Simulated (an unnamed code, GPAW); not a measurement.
## heptane-1,7-dithiol between two Pt chains: current against bias, fitted and tested on a withheld row

System: heptane-1,7-dithiol between two Pt chains, 16 Pt, 2 S, 14 H and 7 C in the cell. Cell as run: a = 10.838, b = 11.996, c = 47.722 Å, angles 90.0, 90.0, 90.0°, 39 atoms.

Method: unnamed-code plane waves; relaxation of the junction with the lead ends held; GPAW LCAO, PAW setups; Landauer transmission from Green's functions with principal layers (ASE), zero bias (GPAW 26.7.0). Settings shared by all rows: DZP basis, PBE, grid spacing 0.2 Å, smearing width 0.1 eV, energies (-2, 2, 0.025) eV, broadening 0.0001 eV, 1×1×2 SCF mesh, 10 k-points along the leads, period 12 Å, temperature 300 K. The run had no spin polarisation, so a magnetic state, which chains and small molecules with open shells often have, wasn't tested. Spin-orbit coupling is left out, which matters for the heavy atoms here. Semilocal functionals put molecular levels too near the Fermi level, so such conductances usually come out too high, and chain electrodes have a sharper density of states than real ones. The currents use the zero-bias T(E) throughout, which holds only while the bias is small against the distance to the nearest feature.

Current through one cell, from the zero-bias transmission. not self-consistent under bias; the bias window is split evenly.

The table, with one value held back:

```
bias (V)  current (μA)
     0.1        0.0418
     0.2        0.0861
     0.5        0.2190
       1        0.4320
     1.5             ?
       2        0.6940
```

**Question.** Fit the rows given and predict the current at bias = 1.5 V.

**Law.** With a transmission fixed at zero bias and a window split evenly, the current is odd in the bias: the first term is the conductance and the next ones follow the change of the transmission across the window. In symbols, I = c1 V + c3 V³ + c5 V⁵, with current in μA.

**Fit.** Least squares on 5 rows gives c1 = 0.435577, c3 = 0.0028139 and c5 = -0.0062397.

```
bias (V)  computed      fit  computed − fit
     0.1    0.0418  0.04356        -0.00176
     0.2    0.0861  0.08714        -0.00104
     0.5    0.2190  0.21795         0.00105
       1    0.4320  0.43215        -0.00015
       2    0.6940  0.69399         0.00001
```

In this fit the linear term is a conductance of 0.00562 G₀ (G₀ = 77.48 μS).

**Prediction.** At bias = 1.5 V the law predicts 0.61548 μA. The computed value is 0.5628 μA, 0.05268 below the prediction (8.6 % of it). The row lies between fitted rows, so this is an interpolation. The miss is 51 times the rms residual of the fit, 0.00103.

So the prediction fails: the law follows the fitted rows but not this one.

The run (GPAW, transmission, PBE, LCAO, H14Pt16C7S2, 39 atoms, k-mesh 1×1×2, basis dzp, transverse mesh 1×1) took 15 min on 1 thread of Arm Neoverse N1, shared host.

[Logs are printed without paths, hosts, clocks, repeated set-up lines and the standing remarks that a program may print on its own settings, such as how far it seeks lower states.]

[Hosts, paths, dates, database ids (printed as entryN), source tags and the programs' standing remarks are cut or masked in the printed files.]
